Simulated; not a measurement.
# SnGeH2 (chair-type functionalised monolayer): the gap up the ladder of methods

What gap does each level of theory give for SnGeH2 (chair-type functionalised monolayer), and in what time?

Program: an electronic-structure code. Level of theory: density functionals, hybrids and G0W0, plane waves, PAW. Results are calculated unless marked as measured.

### Step 1. The starting structure

The cell holds 4 atoms: 1 Ge, 1 Sn and 2 H. Its edges and angles: a = 4.397 Å, b = 4.397 Å, c = 31.300 Å, α = 90.0°, β = 90.0°, γ = 120.0°. Vacuum lies along c.

Coordinates:

```cif
data_structure
_symmetry_space_group_name_H-M 'P 1'
_symmetry_Int_Tables_number 1
_cell_length_a 4.3971
_cell_length_b 4.3971
_cell_length_c 31.3000
_cell_angle_alpha 90.000
_cell_angle_beta 90.000
_cell_angle_gamma 120.000
_cell_volume 524.09
loop_
_atom_site_label
_atom_site_type_symbol
_atom_site_fract_x
_atom_site_fract_y
_atom_site_fract_z
_atom_site_occupancy
Ge1 Ge 0.33333 0.66667 0.51531 1
Sn2 Sn 0.66667 0.33333 0.49049 1
H3 H 0.33333 0.66667 0.56497 1
H4 H 0.66667 0.33333 0.43503 1
```

The structure was relaxed with PBE. The runs that relaxed it are not among those shown. The Coulomb interaction is cut off across the vacuum.

The logs state that the PAW files were generated under PBE.

### Step 2. PBE on the 6×6×1 mesh

Levels along a band path and on the mesh show where this functional puts the band edges.

This step: DFT, PBE, plane waves, PAW; PAW set soft_1.

input.yaml reads:

```yaml
crystal:
  lattice:
    - [4.397073052, 0.0, 0.0]
    - [-2.198536526, 3.8079769653, 0.0]
    - [0.0, 0.0, 31.3]
  atoms:
    - { symbol: Ge, position: [0.3333333333, 0.6666666667, 0.5153142298] }
    - { symbol: Sn, position: [0.6666666667, 0.3333333333, 0.4904890664] }
    - { symbol: H, position: [0.3333333333, 0.6666666667, 0.5649653993] }
    - { symbol: H, position: [0.6666666667, 0.3333333333, 0.4350346007] }
  periodic: [true, true, false]
kpoints:
  mp_grid: { grid: [6, 6, 1] }
  band_path:
    path:
      - [0, 0, 0]
      - [0.5, 0, 0]
      - [0.3333333333333, 0.3333333333333, 0]
      - [0, 0, 0]
    npoints: 10
hamiltonian:
  xc: pbe
  pseudopotentials: { kind: paw, paw: { folder: soft_1 } }
scf:
  occupations: { method: fermi_dirac, width: 0.02 }
  n_extra_bands: 5
output:
  eigenvalues: true
  forces: true
  stress: true
  write_density: true
  write_potential: true
  elf: true
  volumetric_format: npy
```

On the command line:

```sh
$ dft run input.yaml --threads 8 --pin off --max-ram 17510MiB --backend cpu --events-out ev --progress --plain --runs-dir out
```

Numbers of over 12 decimals in the logs are rounded to 6 here.

The log of the run:

```text
scf.n_extra_bands = 5 over 15 filled bands (N_el = 30.0): the run solves 20 bands
Engine: dft, x86_64-unknown-linux-gnu
Pseudopotentials: kind: paw
Pseudopotential: Ge, paw, valence charge 14, recommended cutoff 420 eV (normal), soft_1/Ge.paw
Pseudopotential: Sn, paw, valence charge 14, recommended cutoff 420 eV (normal), soft_1/Sn.paw
Pseudopotential: H, paw, valence charge 1, recommended cutoff 420 eV (normal), soft_1/H.paw
Functional definition: PBE
  parameter kappa = 0.804
  parameter beta = 0.066725
  exchange = pbe_x(kappa = kappa, mu = beta*pi^2/3)
  correlation = pbe_c(beta = beta)
Crystal: 4 atoms, lattice volume = 524.086 Å³
Basis set: ecut = 420 eV, 10383 PW (Γ), exchange–correlation on 60×60×432 points (8 copies of the dense FFT grid, shifted against one another)
Bands: 20, of which v1, the nominal top of the filled ones, is band 15 counted from 1 (14 counted from 0)
Symmetry: 6 space group operations
Space group: P3m1 (ITA 156), of the structure as read, at distance tolerance 8.1e-5 Å
k-points: 7 of 36 (time reversal used)
Non-local potential: Ge, projectors of the file, l = 0: 2, l = 1: 2, l = 2: 3, l = 3: 1
Non-local potential: Sn, projectors of the file, l = 0: 2, l = 1: 2, l = 2: 2, l = 3: 1
Non-local potential: H, projectors of the file, l = 0: 2, l = 1: 1
PAW form: soft (Blöchl's): semilocal exchange-correlation on the pseudo side does not see the compensation charge
PAW one-centre angular grid: Ge, 590 points (default); XC on 64 Gauss nodes
PAW one-centre angular grid: Sn, 590 points (default); XC on 64 Gauss nodes
PAW one-centre angular grid: H, 110 points (default); XC on 64 Gauss nodes
Initial density: superposition of atomic densities (neutral atoms: chi_scale 0, normalization atom)
Initial wavefunctions: pseudopotential atomic-orbital guess
Functional: x = pbe(κ = 0.804, μ = 0.219515), c = pbe(β = 0.066725)
SCF iter   1: F=—  HF=-10350.926504 eV  |F-HF|=—  |Δ(HF+E_count)|=         —  Δρ=1.97e-2  dr2=1.99e0  ethr=3.10e-3  ⟨swp⟩=11.4  Hψ=1065  notcnv=0
preconditioner: auto → Resta (q_TF=auto, 1.694 Å⁻¹)  ε∞=1.3  [insulator: Δε(μ)=0.696 eV  Ē_g=9.150 eV  σ=0.020 eV  W_gap=1.00  n_scr=34 (ndim 8)  ℏωp=5.1 eV  f_vac=0.790  D(μ)=0.00/eV (n_scr^D=0)  ε∞_Penn≈1.3  vacuum switching on, ρ_ref=6.1e-3 e/Å³]
SCF iter   2: F=—  HF=-10350.401175 eV  |F-HF|=—  |Δ(HF+E_count)|=   5.25e-1  Δρ=7.32e-3  dr2=2.88e-1  ethr=3.10e-3  ⟨swp⟩=3.9  Hψ=286  notcnv=0  defer=6
SCF iter   3: F=—  HF=-10350.354259 eV  |F-HF|=—  |Δ(HF+E_count)|=   4.69e-2  Δρ=2.20e-3  dr2=1.20e-1  ethr=9.58e-4  ⟨swp⟩=3.7  Hψ=301  notcnv=0  defer=6
SCF iter   4: F=—  HF=-10350.335230 eV  |F-HF|=—  |Δ(HF+E_count)|=   1.90e-2  Δρ=1.04e-3  dr2=2.08e-2  ethr=4.00e-4  ⟨swp⟩=4.9  Hψ=322  notcnv=0  defer=6
SCF iter   5: F=—  HF=-10350.332215 eV  |F-HF|=—  |Δ(HF+E_count)|=   3.02e-3  Δρ=4.09e-4  dr2=1.10e-3  ethr=6.93e-5  ⟨swp⟩=3.7  Hψ=241  notcnv=0  defer=6
SCF iter   6: F=—  HF=-10350.332321 eV  |F-HF|=—  |Δ(HF+E_count)|=   1.06e-4  Δρ=1.04e-4  dr2=3.93e-5  ethr=3.67e-6  ⟨swp⟩=3.4  Hψ=303  notcnv=0  defer=6
SCF iter   7: F=—  HF=-10350.332369 eV  |F-HF|=—  |Δ(HF+E_count)|=   4.82e-5  Δρ=1.56e-5  dr2=1.57e-6  ethr=1.31e-7  ⟨swp⟩=2.0  Hψ=246  notcnv=0  defer=6
SCF iter   8: F=—  HF=-10350.332370 eV  |F-HF|=—  |Δ(HF+E_count)|=   6.91e-7  Δρ=5.47e-6  dr2=2.22e-7  ethr=5.24e-9  ⟨swp⟩=3.0  Hψ=268  notcnv=0  defer=6
SCF iter   9: F=-10350.332370 eV  HF=-10350.332370 eV  |F-HF|=2.94e-8  |Δ(HF+E_count)|=   1.91e-8  Δρ=1.70e-6  dr2=1.39e-8  ethr=3.33e-10  ⟨swp⟩=24.1  Hψ=1393  notcnv=0
SCF 1 converged in 9 iterations: F = -10350.332370 eV  dr2 = 1.39e-8
[...]
NSCF: frozen V_eff on 31 k-points
WARN: The output density's exchange-correlation potential varies sharply where the density is thin. Do not read a vacuum level from v_tot or v_xc, or from such a field of the output density. On a cell that repeats whose density bears no net charge and no dipole along the vacuum's axis use v_es (v_loc + v_h of the components); under efield.dipole_correction with no amplitude use v_es + v_field, which holds any externa [...]
SCF converged after 9 iterations
Free energy (F): -10350.332370 eV
Harris-Foulkes:  -10350.332370 eV  (|F-HF|=2.94e-8)
Internal energy: -10350.332370 eV  (E = F + TS)
E sigma→0 (E₀):  -10350.332370 eV
Entropy (-TS):   -0.000000 eV (-0.000 meV/atom)
Fermi energy:    -4.655924 eV
--- Per-component energies (eV) ---
  E_band       = -640.183077
  E_kinetic    = 285.536822
  E_local      = -37291.525540  (includes V_loc(G=0)·N_el)
  E_nonlocal   = 364.179495
  E_hartree    = 18393.272369
  E_xc         = -213.242010
  E_vxc        = -165.607821  (∫ρ·V_xc dr)
  E_paw        = -6385.596178  (= ΣΔE_a)
  E_vpaw       = -619.309401  (= ΣTr[D̂ρ^β])
  E_aug_tail   = -0.001499  (compensation charges beyond the density's cutoff)
  E_ewald      = 14497.044171
  E_smearing   = -0.000000  (= −TS)
  E_closure    = -0.000000  (closes the sum)
  Σ components = -10350.332370   (vs F -10350.332370, Δ=0.00e0)
--- Forces (eV/Å), atoms counted from 1 ---
  atom   1  Ge     0.00000000    -0.00000000     0.00798198
  atom   2  Sn    -0.00000000     0.00000000    -0.00554192
  atom   3  H      0.00000000     0.00000000    -0.00325879
  atom   4  H     -0.00000000     0.00000000     0.00082814
  max |Σ_I F_I| component: 9.39e-6 eV/Å
--- 2D stress c σ (N/m, compression-positive) ---
        0.013550       0.000000       0.000000
        0.000000       0.013550       0.000000
        0.000000       0.000000       0.000000
  P = ½ c Tr σ = 0.0136 N/m
--- Band table (eV; the first three rows and the last of 7) ---
  k-point 0: bands = [... 11 lower, -10.6570, -7.2343, -4.9673, -4.9673, -4.3584, -1.2110 (-1.2110°), -1.1677, -1.1677, ... 1 higher]
  k-point 1: bands = [... 11 lower, -10.7338, -7.2884, -6.7607, -5.4100, -2.9577, -1.2369 (-1.2369°), -0.9751 (-0.9751°), -0.3683, ... 1 higher]
  k-point 2: bands = [... 11 lower, -11.2481, -8.0153, -7.3667, -6.0367, -3.1019, -1.0079, -0.5996 (-0.5996°), 0.4550, ... 1 higher]
  k-point 6: bands = [... 11 lower, -12.1599, -7.9204, -7.7019, -7.5603, -0.7769, -0.7682, -0.7657, 0.7167, ... 1 higher]
  ° read free of the cell's end (the report's vacuum.weakly_bound_levels)
```

Elapsed: 2.3 s, on 8 threads of INTEL XEON PLATINUM 8581C at 2.10GHz (Emerald Rapids), shared host; peak memory 0.96 GiB; 15 s of CPU time.

In the SCF lines HF is the Harris–Foulkes energy and dr2 the Hartree energy of the density residual, in eV; the loop may stop once dr2 is under the threshold and the program's other checks hold. Hψ counts applications of the Hamiltonian.

Numbers from this step:

```yaml
filled_bands: 15
gap: 0.6089 eV
valence_top_at: Γ
conduction_bottom_at: Γ
least_direct_gap: 0.6089 eV
cell_height: 31.30 Å
thickness_between_outer_atoms: 4.067 Å
ionisation_potential_top_face: 4.874 eV
electron_affinity_top_face: 4.265 eV
```

Over mesh and path the gap is 0.609 eV, direct, at k = Γ. The program's warnings for this run: xc potential rough in thin density.

### Step 3. PBE+SOC on the 6×6×1 mesh

This run has two-component orbitals with spin-orbit coupling.

This step: DFT, PBE with spin-orbit coupling, plane waves, PAW; PAW set soft_1.

input.yaml: that of step 2 with these lines changed.

```diff
@@ -22,6 +22,9 @@
   xc: pbe
-  pseudopotentials: { kind: paw, paw: { folder: soft_1 } }
+  pseudopotentials: { kind: paw_fr, paw: { folder: soft_1 } }
 scf:
   occupations: { method: fermi_dirac, width: 0.02 }
-  n_extra_bands: 5
+  n_extra_bands: 10
+magnetization:
+  noncollinear: true
+  spin_orbit: true
 output:
```

The log of the run:

```text
[...]
non-collinear run that drives no moment, with spin-orbit: no starting moment large enough to seed its density (crystal.atoms[].spin), no starting occupations that ask for one, no magnetisation constraint and no magnetic field, so the semilocal B_xc is pinned to zero
Crystal: 4 atoms, lattice volume = 524.086 Å³
Basis set: ecut = 420 eV, 10383 PW (Γ), exchange–correlation on 60×60×432 points (8 copies of the dense FFT grid, shifted against one another)
Bands: 40, of which v1, the nominal top of the filled ones, is band 30 counted from 1 (29 counted from 0)
Symmetry: 6 space group operations + 6 with time reversal
[...]
k-points: 7 of 36 (time reversal used)
Projection manifold: j_resolved (fully-relativistic pseudo-atomic orbitals)
[...]
atom   2  Sn     0.00000000     0.00000000    -0.01151466
  atom   3  H      0.00000000     0.00000000    -0.00476123
  atom   4  H     -0.00000000     0.00000000     0.01114308
  max |Σ_I F_I| component: 1.71e-5 eV/Å
--- 2D stress c σ (N/m, compression-positive) ---
       -0.001578       0.000000       0.000000
        0.000000      -0.001578       0.000000
        0.000000       0.000000       0.000000
  P = ½ c Tr σ = -0.0016 N/m
--- Band table (eV; the first three rows and the last of 7) ---
  k-point 0: bands = [... 26 lower, -5.1163, -5.1163, -4.8224, -4.8224, -4.3515, -4.3515, -1.3326 (-1.3326°), -1.3326 (-1.3326°), ... 6 higher]
  k-point 1: bands = [... 26 lower, -6.8184, -6.7084, -5.4125, -5.4015, -2.9763, -2.9386, -1.2485 (-1.2485°), -1.2322 (-1.2322°), ... 6 higher]
  k-point 2: bands = [... 26 lower, -7.3753, -7.3706, -6.0351, -6.0312, -3.0994, -3.0984, -1.0080, -1.0023, ... 6 higher]
  k-point 6: bands = [... 26 lower, -7.8121, -7.6416, -7.5702, -7.4971, -0.8265, -0.7935, -0.7725, -0.7604, ... 6 higher]
  ° read free of the cell's end (the report's vacuum.weakly_bound_levels)
[key lines of the parts left out:]
SCF converged after 9 iterations
Magnetization: |M| = 0.0000 μB,  M = (+0.0000, +0.0000, +0.0000) μB
Free energy (F): -10352.579775 eV
Fermi energy:    -4.586958 eV
```

Elapsed: 12 s, on 8 threads; peak memory 2.4 GiB; 87 s of CPU time.

This step gave:

| Quantity | Value |
| --- | --- |
| filled bands | 30 |
| gap | 0.4709 eV |
| valence top at | Γ |
| conduction bottom at | Γ |
| least direct gap | 0.4709 eV |
| cell height | 31.30 Å |
| thickness between outer atoms | 4.067 Å |
| ionisation potential (top face) | 4.731 eV |
| electron affinity (top face) | 4.260 eV |

Over mesh and path the gap is 0.471 eV, direct, at k = Γ. PBE+SOC against PBE: 0.471 − 0.609 = −0.138 eV, with the same mesh, set of files (read in its fully relativistic form for the spin-orbit run) and cutoff, and both edges at the same k points. The program's warnings for this run: xc potential rough in thin density.

### Step 4. r2SCAN on the 6×6×1 mesh

r2SCAN is a meta-GGA: it depends on the kinetic-energy density as well as on the density and its gradient.

This step: DFT, r2SCAN, plane waves, PAW; PAW set soft_1.

input.yaml, the sections that differ from step 3:

```yaml
kpoints:
  mp_grid: { grid: [6, 6, 1] }
  band_path:
    path: [[0.0, 0.0, 0.0], [0.5, 0.0, 0.0], [0.3333333333, 0.3333333333, 0.0]]
    npoints: 1
hamiltonian:
  xc: r2scan
  pseudopotentials: { kind: paw, paw: { folder: soft_1 } }
scf:
  occupations: { method: fixed }
  n_extra_bands: 5
# crystal, output: as in step 3
# magnetization: removed
```

The log of the run:

```text
[...]
Crystal: 4 atoms, lattice volume = 524.086 Å³
Basis set: ecut = 500 eV, 13099 PW (Γ), exchange–correlation on 144×144×960 points (64 copies of the dense FFT grid, shifted against one another)
Bands: 20, of which v1, the nominal top of the filled ones, is band 15 counted from 1 (14 counted from 0)
Symmetry: 6 space group operations
[...]
k-point 1: bands = [... 11 lower, -11.1047, -7.5921, -6.9698, -5.6026, -2.8580, -1.0049 (-1.0049°), -0.6899 (-0.6899°), -0.2335, ... 1 higher]
  k-point 2: bands = [... 11 lower, -11.6209, -8.3323, -7.6763, -6.2622, -3.0110, -0.7580 (-0.7580°), -0.3067 (-0.3067°), 1.0430, ... 1 higher]
  k-point 6: bands = [... 11 lower, -12.5642, -8.2568, -7.9841, -7.8796, -0.5836, -0.4991, -0.4981, 0.9382, ... 1 higher]
  ° read free of the cell's end (the report's vacuum.weakly_bound_levels)
[key lines of the parts left out:]
SCF converged after 8 iterations
Free energy (F): -10372.775451 eV
Fermi energy:    -5.138390 eV
P = ½ c Tr σ = -0.7434 N/m
```

Run time: 3.8 s. Hardware: 8 threads; peak memory 1.9 GiB.

This step gave:

| Quantity | Value |
| --- | --- |
| gap | 0.8811 eV |
| valence top at | Γ |
| conduction bottom at | Γ |
| least direct gap | 0.8811 eV |
| ionisation potential (top face) | 5.043 eV |
| electron affinity (top face) | 4.162 eV |

Over mesh and listed points the gap is 0.881 eV, direct, at k = Γ. r2SCAN against PBE: 0.881 − 0.609 = +0.272 eV. The runs also differ in plane-wave cutoff (420 eV and 500 eV), so how much of this comes from the functional alone is not known. The program's warnings for this run: xc potential rough in thin density.

### Step 5. HSE06 on the 3×3×1 mesh

HSE06 mixes in a quarter of exact exchange at short range.

This step: DFT, HSE06, plane waves, PAW; PAW set soft_1.

input.yaml: that of step 4 with these lines changed.

```diff
@@ -12,3 +12,3 @@
 kpoints:
-  mp_grid: { grid: [6, 6, 1] }
+  mp_grid: { grid: [3, 3, 1] }
   band_path:
@@ -17,3 +17,3 @@
 hamiltonian:
-  xc: r2scan
+  xc: hse06
   pseudopotentials: { kind: paw, paw: { folder: soft_1 } }
@@ -22,9 +22,4 @@
   n_extra_bands: 5
+  convergence: { dr2_threshold: 1.0e-10 }
 output:
   eigenvalues: true
-  forces: true
-  stress: true
-  write_density: true
-  write_potential: true
-  elf: true
-  volumetric_format: npy
```

The log of the run:

```text
[...]
davidson cushion auto → on  (no smearing: the cushion is to keep the highest requested band from converging to the state above it; pin scf.eigensolver.cushion to override)
Crystal: 4 atoms, lattice volume = 524.086 Å³
Basis set: ecut = 420 eV, 10383 PW (Γ)
Bands: 20, of which v1, the nominal top of the filled ones, is band 15 counted from 1 (14 counted from 0)
Symmetry: 6 space group operations
[...]
k-points: 3 of 9 (time reversal used)
[...]
Internal energy: -10355.139156 eV  (E = F + TS)
E sigma→0 (E₀):  -10355.139156 eV
Fermi energy:    -5.317444 eV
[...]
--- Band table (eV) ---
  k-point 0: bands = [... 11 lower, -11.5700, -7.9009, -5.3174, -5.3174, -3.9660, -0.8731, -0.7350, -0.7350, ... 1 higher]
  k-point 1: bands = [... 11 lower, -12.1661, -8.6496, -8.0317, -6.4613, -2.7386, -0.5893, -0.2015, 0.6308, ... 1 higher]
  k-point 2: bands = [... 11 lower, -13.1656, -8.6198, -8.2312, -8.2174, -0.4340, -0.2876, -0.2751, 1.2995, ... 1 higher]
  the weakly bound empty levels are not read free of the cell's end (exact_exchange)
[key lines of the parts left out:]
Free energy (F): -10355.139156 eV
```

The job ended after 13 s (8 threads; peak memory 1.4 GiB; 72 s of CPU time).

This step gave:

```yaml
gap: 1.351 eV
valence_top_at: Γ
conduction_bottom_at: Γ
least_direct_gap: 1.351 eV
ionisation_potential_top_face: 5.217 eV
electron_affinity_top_face: 3.866 eV
exact_exchange_fraction: 0.25
```

Over mesh and listed points the gap is 1.351 eV, direct, at k = Γ. HSE06 against PBE: 1.351 − 0.609 = +0.742 eV. The runs also differ in mesh (6×6×1 and 3×3×1), so how much of this comes from the functional alone is not known.

### Step 6. PBE0 on the 3×3×1 mesh

PBE0 mixes in a quarter of exact exchange at all distances.

This step: DFT, PBE0, plane waves, PAW; PAW set soft_1.

input.yaml: that of step 5 with these lines changed.

```diff
@@ -17,3 +17,3 @@
 hamiltonian:
-  xc: hse06
+  xc: pbe0
   pseudopotentials: { kind: paw, paw: { folder: soft_1 } }
@@ -22,3 +22,2 @@
   n_extra_bands: 5
-  convergence: { dr2_threshold: 1.0e-10 }
 output:
```

The log of the run:

```text
[...]
Crystal: 4 atoms, lattice volume = 524.086 Å³
Basis set: ecut = 420 eV, 10383 PW (Γ)
Bands: 20, of which v1, the nominal top of the filled ones, is band 15 counted from 1 (14 counted from 0)
Symmetry: 6 space group operations
[...]
k-points: 3 of 9 (time reversal used)
[...]
Internal energy: -10354.409116 eV  (E = F + TS)
E sigma→0 (E₀):  -10354.409116 eV
Fermi energy:    -5.674451 eV
[...]
--- Band table (eV) ---
  k-point 0: bands = [... 11 lower, -11.9908, -8.2872, -5.6745, -5.6745, -3.6285, -0.5756, -0.3727, -0.3727, ... 1 higher]
  k-point 1: bands = [... 11 lower, -12.5868, -9.0441, -8.4198, -6.8312, -2.3939, -0.2354, 0.1483, 0.8729, ... 1 higher]
  k-point 2: bands = [... 11 lower, -13.5925, -9.0159, -8.6249, -8.5992, -0.0772, 0.0762, 0.0919, 1.6746, ... 1 higher]
  the weakly bound empty levels are not read free of the cell's end (exact_exchange)
[key lines of the parts left out:]
Free energy (F): -10354.409116 eV
```

It took 13 s on 8 threads; peak memory 1.3 GiB; 71 s of CPU time.

This step gave:

| Quantity | Value |
| --- | --- |
| gap | 2.046 eV |
| valence top at | Γ |
| conduction bottom at | Γ |
| least direct gap | 2.046 eV |
| ionisation potential (top face) | 5.573 eV |
| electron affinity (top face) | 3.527 eV |
| exact-exchange fraction | 0.25 |

Over mesh and listed points the gap is 2.046 eV, direct, at k = Γ. PBE0 against HSE06: 2.046 − 1.351 = +0.695 eV, with the same mesh, files and cutoff, and both edges at the same k points.

(Part 1 of 2 ends here.)

[Paths, hosts, dates, memory and timing lines, banners, echoed tables and standing remarks are left out of the program output.]

[Logs are printed without paths, hosts, clocks, repeated set-up lines and the standing remarks that a program may print on its own settings, such as how far it seeks lower states.]

[Runs of the session that timed out or met a known fault of the program may be left out.]

[Cells called generated may have been cut or substituted from an entry of the Crystallography Open Database or the Materials Project.]

[Hosts, paths, dates, database ids (printed as entryN), source tags and the programs' standing remarks are cut or masked in the printed files.]
